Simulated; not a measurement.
**What KBiO3 (model cell, started as cubic perovskite with Bi in the octahedra) distorts into**

Aim: this structure of KBiO3 (model cell, started as cubic perovskite with Bi in the octahedra) is to be tested for unstable modes, and one is followed downhill.

Calculated with an electronic-structure code; DFT PBEsol, scalar-relativistic, plane waves, PAW; PAW set soft_1.

Report form: the programs' logs are mostly left out.

The structure was built from a prototype and need not be the compound's stable phase.

## Step 1: Set-up

The structure is cubic, space group Pm-3m (No. 221). The conventional cell has a = 4.203 Å, b = 4.203 Å, c = 4.203 Å, α = 90.00°, β = 90.00°, γ = 90.00°. Nearest to K lie 12 O at 2.97 Å. Nearest to Bi lie 6 O at 2.10 Å. O has 2 Bi at 2.10 Å and 4 K at 2.97 Å nearest. Farther neighbours and most contacts between anions are not listed.

Structure file:

```cif
data_structure
_symmetry_space_group_name_H-M 'Pm-3m'
_symmetry_Int_Tables_number 221
_cell_length_a 4.2031
_cell_length_b 4.2031
_cell_length_c 4.2031
_cell_angle_alpha 90.000
_cell_angle_beta 90.000
_cell_angle_gamma 90.000
_cell_volume 74.25
loop_
_atom_site_label
_atom_site_type_symbol
_atom_site_symmetry_multiplicity
_atom_site_Wyckoff_symbol
_atom_site_fract_x
_atom_site_fract_y
_atom_site_fract_z
_atom_site_occupancy
K1 K 1 a 0.00000 0.00000 0.00000 1
Bi1 Bi 1 b 0.50000 0.50000 0.50000 1
O1 O 3 c 0.50000 0.50000 0.00000 1
```

## Step 2: Phonons on a q mesh

The cell comes from relaxations at this level that are not shown. Stability and thermal properties need the whole zone. Linear response on a 4×4×4 q mesh gives force constants as far as a supercell of that size would.

Contents of input.yaml:

```yaml
crystal:
  lattice:
    - [4.2031162942, 0.0, 0.0]
    - [0.0, 4.2031162942, 0.0]
    - [0.0, 0.0, 4.2031162942]
  atoms:
    - { symbol: K, position: [0.0, 0.0, 0.0] }
    - { symbol: Bi, position: [0.5, 0.5, 0.5] }
    - { symbol: O, position: [0.5, 0.5, 0.0] }
    - { symbol: O, position: [0.5, 0.0, 0.5] }
    - { symbol: O, position: [0.0, 0.5, 0.5] }
kpoints:
  mp_grid: { grid: [8, 8, 8] }
hamiltonian:
  xc: pbesol
  pseudopotentials: { kind: paw, paw: { folder: soft_1 }, xc_functional: pbe }
scf:
  occupations: { method: methfessel_paxton, width: 0.2 }
output:
  eigenvalues: true
phonons:
  method: dfpt
  qmesh: [4, 4, 4]
  temperatures: { t_max: 1000, t_step: 50 }
  qpath:
    path:
      - [[0.0, 0.0, 0.0], [0.0, 0.5, 0.0], [0.5, 0.5, 0.0], [0.0, 0.0, 0.0], [0.5, 0.5, 0.5], [0.0, 0.5, 0.0]]
      - [[0.5, 0.5, 0.5], [0.5, 0.5, 0.0]]
    npoints: 10
```

The run is started by

```sh
dft run input.yaml --threads 4 --pin off --max-ram 16384MiB --backend cpu --events-out ev --progress --plain --runs-dir out
```

Run time: 10 min. Hardware: 4 threads of Arm Neoverse V2, shared host; peak memory 2.5 GiB; 40 min of CPU time.

Numbers from this step:

```
volume per atom                                         : 14.85 Å³
gap on the k-mesh                                       : 0 eV
sum-rule residual before enforcement                    : 2.78e-5 eV/Å²
lowest frequency on the path                            : -138.6 cm⁻¹
point group                                             : m-3m
highest frequency on the path or at a solved wavevector : 650.7 cm⁻¹
highest optical mode at the zone centre (no LO-TO term) : 548.7 cm⁻¹
lowest optical zone-centre mode                         : 102.0 cm⁻¹
lowest mode on the q mesh (acoustic modes at Γ apart)   : -138.6 cm⁻¹
```

Frequencies (cm⁻¹) solved at each irreducible wavevector; negative means imaginary. Frequencies by wavevector, by row:

```csv
q in reciprocal lattice units,star,mode 1,mode 2,mode 3,mode 4,mode 13,mode 14,mode 15
0 0 0,1,0,0,0,102,548.7,548.7,548.7
0 0 0.25,6,50.4,50.4,89.1,104.7,543.2,554.7,554.7
0 0 -0.5,3,72.1,72.1,80.8,116.9,495.3,560.5,560.5
0 0.25 0.25,12,-80.9,69.9,98.6,101.2,502,560.9,577.3
0 0.25 -0.5,12,-116.8,84.8,104.3,104.7,476.7,567.1,591.3
0 -0.5 -0.5,3,-136.8,92.8,92.8,93.4,436.4,573.7,622.3
0.25 0.25 0.25,8,-92.9,-65,-65,109.5,505.9,505.9,607
0.25 0.25 -0.5,12,-120,-109.4,-71.7,110.5,473.3,510.8,630.1
0.25 -0.5 -0.5,6,-137.8,-114.2,-114.2,120.5,435.9,502.1,643.7
-0.5 -0.5 -0.5,1,-138.6,-138.6,-138.6,128.3,434.2,434.2,650.7
```

Interpolated from a 4×4×4 q mesh. Phonon branches along the path, in cm⁻¹:

```csv
point,branch 1,branch 2,branch 3,branch 4,branch 12,branch 13,branch 14,branch 15
Γ,0,0,0,102,131,549,549,549
halfway,50,50,89,105,155,543,555,555
X,72,72,81,117,194,495,560,560
halfway,-117,85,104,105,235,477,567,591
M,-137,93,93,93,262,436,574,622
halfway,-81,70,99,101,204,502,561,577
Γ,0,0,0,102,131,549,549,549
halfway,-93,-65,-65,110,213,506,506,607
R,-139,-139,-139,128,239,434,434,651
halfway,-120,-109,-72,110,237,473,511,630
X,72,72,81,117,194,495,560,560
jump to R,-139,-139,-139,128,239,434,434,651
halfway,-138,-114,-114,120,251,436,502,644
M,-137,93,93,93,262,436,574,622
```

Symmetry leaves 10 wavevectors to solve. The lowest mode among them, the acoustic zeros apart, lies at q = (-0.5, -0.5, -0.5) and is imaginary, 138.6i cm⁻¹, so the energy falls along it.

## Step 3: The mode frozen in, largest atomic shift 0 Å

The mode followed lies at q = (-0.5, -0.5, -0.5) with frequency 138.6i cm⁻¹ and is 3-fold degenerate, the softest among the wavevectors solved. At small amplitude the distorted cell has space group no. 140 by a symmetry search on the positions. The undistorted cell that holds it gives the zero of energy on the same k mesh.

System of this step: KBiO3 (model cell, started as cubic perovskite with Bi in the octahedra). The structure is cubic, space group Pm-3m (No. 221). The conventional cell has a = 4.203 Å, b = 4.203 Å, c = 4.203 Å, α = 90.00°, β = 90.00°, γ = 90.00°. K has 12 O at 2.97 Å nearest. Nearest to Bi lie 6 O at 2.10 Å. O has 2 Bi at 2.10 Å and 4 K at 2.97 Å nearest. Farther neighbours and most contacts between anions are not listed.

input.yaml, the sections that differ from step 2:

```yaml
crystal:
  lattice:
    - [4.2031162942, 4.2031162942, 0.0]
    - [4.2031162942, 0.0, 4.2031162942]
    - [4.2031162942, 0.0, -4.2031162942]
  atoms:
    - { symbol: K, position: [0.0, 0.0, 0.0] }
    - { symbol: K, position: [0.0, 0.5, 0.5] }
    - { symbol: Bi, position: [0.5, 0.25, 0.75] }
    - { symbol: Bi, position: [0.5, 0.75, 0.25] }
    - { symbol: O, position: [0.5, 0.0, 0.0] }
    - { symbol: O, position: [0.5, 0.5, 0.5] }
    - { symbol: O, position: [0.0, 0.5, 0.0] }
    - { symbol: O, position: [0.0, 0.0, 0.5] }
    - { symbol: O, position: [0.5, 0.0, 0.5] }
    - { symbol: O, position: [0.5, 0.5, 0.0] }
output:
  forces: true
  stress: true
  eigenvalues: true
# kpoints, hamiltonian, scf: as in step 2
# phonons: removed
```

Run time: 3.4 s. Hardware: 4 threads; peak memory 0.56 GiB.

This step gave:

* pressure: 0.2827 GPa
* energy from the undistorted cell: 0 meV/atom

The run ends at a pressure of 0.28 GPa.

## Step 4: The mode frozen in, largest atomic shift 0.32 Å

The atoms are moved along the unstable eigenvector, the largest shift by 0.32 Å, with the cell fixed.

input.yaml, the sections that differ from step 3:

```yaml
crystal:
  lattice:
    - [4.2031162942, 4.2031162942, 0.0]
    - [4.2031162942, 0.0, 4.2031162942]
    - [4.2031162942, 0.0, -4.2031162942]
  atoms:
    - { symbol: K, position: [0.0, 0.0, 0.0] }
    - { symbol: K, position: [0.0, 0.5, 0.5] }
    - { symbol: Bi, position: [0.5, 0.25, 0.75] }
    - { symbol: Bi, position: [0.5, 0.75, 0.25] }
    - { symbol: O, position: [0.5, -0.0380669933, -0.0380669933] }
    - { symbol: O, position: [0.5, 0.5380669933, 0.5380669933] }
    - { symbol: O, position: [0.0, 0.5, 0.0] }
    - { symbol: O, position: [0.0, 0.0, 0.5] }
    - { symbol: O, position: [0.5, 0.0380669933, 0.4619330067] }
    - { symbol: O, position: [0.5, 0.4619330067, 0.0380669933] }
# kpoints, hamiltonian, scf, output: as in step 3
```

Run time: 6.9 s. Hardware: 4 threads; peak memory 0.68 GiB.

This step gave:

```yaml
pressure: -0.7355 GPa
energy_from_the_undistorted_cell: -8.999 meV/atom
```

The energy, extrapolated to zero smearing, is -9.00 meV/atom against the undistorted cell.

The run ends at a pressure of -0.74 GPa, with forces up to 0.010 eV/Å.

## Step 5: Energy along the mode, all amplitudes (two of the runs are shown above)

An imaginary frequency means negative curvature, so the energy should fall and then rise again as anharmonic terms take over.

Numbers from this step:

```yaml
depth_at_the_lowest_point_sampled: 8.999 meV/atom
largest_atomic_shift_at_that_point: 0.32 Å
```

Energy from the parent against largest atomic shift:

```csv
largest atomic shift (Å),energy from the parent (meV/atom)
0.000,0
0.040,-0.308
0.080,-1.19
0.140,-3.29
0.220,-6.56
0.320,-9.00
0.450,-3.8
0.600,23.8
```

Displacement at unit largest shift by atom:

```csv
atom,x (Å),y (Å),z (Å),size
K1,0.00,0.00,0.00,0.00
K2,0.00,0.00,0.00,0.00
Bi3,0.00,0.00,0.00,0.00
Bi4,0.00,0.00,0.00,0.00
O5,-1.00,0.00,0.00,1.00
O6,1.00,0.00,0.00,1.00
O7,0.00,0.00,0.00,0.00
O8,0.00,0.00,0.00,0.00
O9,0.00,0.00,1.00,1.00
O10,0.00,0.00,-1.00,1.00
```

The lowest of the steps tried is at 0.32 Å, 9.00 meV/atom below the parent; the bottom of the well need not coincide with a step.

## Step 6: Relaxing from the distorted cell

Starting from the lowest point found, all atoms and the cell are let go, so that strain and other modes of the same symmetry can join in.

Changes to input.yaml since step 4:

```diff
@@ -27 +27,6 @@
   eigenvalues: true
+relax:
+  adjacent_minimum: "off"
+  f_tol: 0.002
+  max_steps: 120
+  cell: { stress_tol: 0.03 }
```

Elapsed: 47 s, on 4 threads; peak memory 0.72 GiB; 3.1 min of CPU time.

Relaxation path:

```csv
step,energy less that of the first step (eV),largest force component (eV/Å),pressure (GPa),volume (Å³)
1,0.0000,0.0105,-0.74,148.51
2,-0.0210,0.0321,0.12,147.01
3,-0.0242,0.0167,0.04,146.89
4,-0.0248,0.0021,0.03,146.78
5,-0.0247,0.0002,0.00,146.84
6*,-0.0220,0.0002,-0.04,146.84
7,-0.0221,0.0003,0.00,146.76
8*,-0.0220,0.0003,0.00,146.76
```

Relaxation steps marked * repeat the geometry before them on a plane-wave basis chosen anew for their cell, so energy and pressure can jump there.

Forces are held to the 16 operations that the run works with; a distortion that breaks them can't arise in this run.

```csv
"conventional cell, symmetrised",before,after,change
a (Å),5.944,5.884,-1.0 %
b (Å),5.944,5.884,-1.0 %
c (Å),8.406,8.477,+0.8 %
volume (Å³/atom),14.85,14.68,-1.2 %
```

The atoms that moved most (Å, as changes of fractional coordinates times the final cell):

```csv
atom,dx,dy,dz,length
O6,0.056,0.000,0.000,0.056
O5,-0.056,0.000,0.000,0.056
O10,0.000,0.000,-0.056,0.056
O9,0.000,0.000,0.056,0.056
```

The relaxed structure:

```cif
data_structure
_symmetry_space_group_name_H-M 'P 1'
_symmetry_Int_Tables_number 1
_cell_length_a 5.9396
_cell_length_b 5.8844
_cell_length_c 5.8844
_cell_angle_alpha 90.000
_cell_angle_beta 60.307
_cell_angle_gamma 60.307
_cell_volume 146.76
loop_
_atom_site_label
_atom_site_type_symbol
_atom_site_fract_x
_atom_site_fract_y
_atom_site_fract_z
_atom_site_occupancy
K1 K 0.00000 0.00000 0.00000 1
K2 K 0.00000 0.50000 0.50000 1
Bi3 Bi 0.50000 0.25000 0.75000 1
Bi4 Bi 0.50000 0.75000 0.25000 1
O5 O 0.50000 0.95521 0.95521 1
O6 O 0.50000 0.54479 0.54479 1
O7 O 0.00000 0.50000 0.00000 1
O8 O 0.00000 0.00000 0.50000 1
O9 O 0.50000 0.04479 0.45521 1
O10 O 0.50000 0.45521 0.04479 1
```

Numbers from this step:

* pressure: 0.002530 GPa
* volume per atom: 14.68 Å³

The distorted start has space group I4/mcm; the relaxation ends in I4/mcm.

## Step 7: The new phase in its own primitive cell

The relaxed structure is symmetrised, reduced to its primitive cell and relaxed tightly, as its phonons need.

input.yaml, the sections that differ from step 6:

```yaml
crystal:
  lattice:
    - [-2.9421899571, 2.9421899571, 4.2385565933]
    - [2.9421899571, -2.9421899571, 4.2385565933]
    - [2.9421899571, 2.9421899571, -4.2385565933]
  atoms:
    - { symbol: K, position: [0.75, 0.25, 0.5] }
    - { symbol: K, position: [0.25, 0.75, 0.5] }
    - { symbol: Bi, position: [0.0, 0.0, 0.0] }
    - { symbol: Bi, position: [0.5, 0.5, 0.0] }
    - { symbol: O, position: [0.7947882723, 0.2947882723, 0.0895765446] }
    - { symbol: O, position: [0.2052117277, 0.7052117277, 0.9104234554] }
    - { symbol: O, position: [0.75, 0.75, 0.0] }
    - { symbol: O, position: [0.25, 0.25, 0.0] }
    - { symbol: O, position: [0.2947882723, 0.2052117277, 0.5] }
    - { symbol: O, position: [0.7052117277, 0.7947882723, 0.5] }
relax:
  adjacent_minimum: "off"
  f_tol: 0.001
  max_steps: 60
  cell: { stress_tol: 0.01 }
# kpoints, hamiltonian, scf, output: as in step 6
```

Run time: 14 s. Hardware: 4 threads; peak memory 0.7 GiB.

Little changed from the start: no atom moved by 0.005 Å and no cell edge by 0.1 %.

Numbers from this step:

| Quantity | Value |
| --- | --- |
| pressure | 0.002532 GPa |

The largest force component left is 0.21 meV/Å and the pressure is 0.003 GPa, within the tolerances set. The cell now holds 14.68 Å³/atom.

## Step 8: Modes of the new phase

A relaxed structure may still be a saddle point, so its zone-centre modes are computed. No field response is asked, since the mesh shows no gap.

Changes to input.yaml since step 7:

```diff
@@ -24,9 +24,4 @@
 output:
-  forces: true
-  stress: true
   eigenvalues: true
-relax:
-  adjacent_minimum: "off"
-  f_tol: 0.001
-  max_steps: 60
-  cell: { stress_tol: 0.01 }
+phonons:
+  method: dfpt
```

The job ended after 7.9 min (4 threads; peak memory 5.6 GiB; 31 min of CPU time).

This step gave:

| Property | Result |
| --- | --- |
| sum-rule residual before enforcement | 2.36e-5 eV/Å² |
| point group | 4/mmm |
| highest optical mode at the zone centre (no LO-TO term) | 623.5 cm⁻¹ |
| lowest optical zone-centre mode | -61.97 cm⁻¹ |

Patterns of degenerate modes are one choice out of their space. Modes at Γ, with each element's share of the kinetic energy (negative means imaginary):

```csv
mode,frequency (cm⁻¹),symmetry,K %,Bi %,O %
1,-62.0,Eg,3,0,97
2,-62.0,Eg,3,0,97
3,0.0,acoustic,13,71,16
4,0.0,acoustic,13,71,16
5,0.0,acoustic,13,71,16
6,132.2,Eu,1,4,95
7,132.2,Eu,1,4,95
8,137.6,Eu,81,17,1
9,137.6,Eu,81,17,1
10,146.2,A2u,50,25,25
11,146.4,Eg,97,0,3
12,146.4,Eg,97,0,3
13,166.0,Eu,4,66,30
14,166.0,Eu,4,66,30
15,167.0,B2g,100,0,0
16,170.6,A1g,0,0,100
17,184.8,A1u,0,100,0
18,195.3,B1u,0,0,100
19,200.6,A2u,37,1,63
20,221.3,Eu,1,38,61
21,221.3,Eu,1,38,61
22,259.8,Eg,0,0,100
23,259.8,Eg,0,0,100
24,286.3,B2g,0,0,100
25,411.0,A2g,0,0,100
26,442.3,B1g,0,0,100
27,520.7,A2u,0,4,96
28,534.9,Eu,0,4,96
29,534.9,Eu,0,4,96
30,623.5,A2g,0,0,100
```

Displacements in mode 2 (-62.0 cm⁻¹), the largest set to 1:
```
K1   0.01 -0.14  0.00
K2  -0.01  0.14  0.00
Bi3  0.00  0.00  0.00
Bi4  0.00  0.00  0.00
O5   0.00  0.00  0.48
O6   0.00  0.00 -0.48
O7  -0.08 -1.00  0.00
O8   0.08  1.00  0.00
O9   0.00  0.00 -0.56
O10  0.00  0.00  0.56
```

Displacements in mode 15 (167.0 cm⁻¹), the largest set to 1:
```
K1   0.00  0.00 -1.00
K2   0.00  0.00  1.00
Bi3  0.00  0.00  0.00
Bi4  0.00  0.00  0.00
O5   0.05  0.05  0.00
O6  -0.05 -0.05  0.00
O7   0.00  0.00  0.00
O8   0.00  0.00  0.00
O9   0.05 -0.05  0.00
O10 -0.05  0.05  0.00
```

Before it was imposed, the acoustic sum rule was missed by 2.4e-5 eV/Å². Small misses are needed for a sound result but don't prove that mesh and cutoff are converged. The lowest optical mode is imaginary, 62.0i cm⁻¹, so the energy falls along it.

## Step 9: Summary of results

| Item | Value |
| --- | --- |
| unstable mode of the parent | q = (-0.5, -0.5, -0.5), 139i cm⁻¹ |
| depth at the lowest point sampled | 9.00 meV/atom |
| largest atomic shift at that point | 0.32 Å |
| space group reached (within 0.01 Å) | I4/mcm |
| energy gained over the parent (first relaxation, on the mesh of the frozen mode) | 11.2 meV/atom |
| volume per atom, phase reached | 14.7 Å³ |
| lowest optical zone-centre mode, phase reached | -62.0 cm⁻¹ |
| highest optical mode at the zone centre (no LO-TO term), phase reached | 624 cm⁻¹ |

What this shows: Along this mode the structure falls into I4/mcm, 11.2 meV/atom below the parent. At the parent's cell the well is 8.999 meV/atom deep on the steps tried, with its lowest point at a shift of 0.32 Å. Relaxing atoms and cell changes the gain by +2.21 meV/atom against the lowest step (energies at zero smearing). The new phase still has an imaginary mode at the zone centre of its cell, so it is a saddle point on the way to a lower structure. Of the 4 patterns followed to their end from this parent, this one ends 2.41 meV/atom above the lowest, R-3c. Another end point lies within 1 meV/atom; how such a difference moves with mesh and cutoff was not tested. Each path keeps the symmetry of its pattern, so a lower phase may lie along a pattern not tried. With no gap, or one that is small against the smearing, the frequencies hang on the k mesh and the smearing, most of all near Kohn anomalies. A semilocal functional can close a gap that the real compound would have, so the metallic treatment may be an artefact of the level. Spin-orbit coupling is left out, which can matter for the heavy elements here. The PAW files were made for PBE and serve the other functionals too. A phonon run warned that its eigensolver left some bands unconverged in a pass. The starting cell was built on a prototype and not taken from a measurement, so the phase need not exist.

[Logs are printed without paths, hosts, clocks, repeated set-up lines and the standing remarks that a program may print on its own settings, such as how far it seeks lower states.]

[Hosts, paths, dates, database ids (printed as entryN), source tags and the programs' standing remarks are cut or masked in the printed files.]
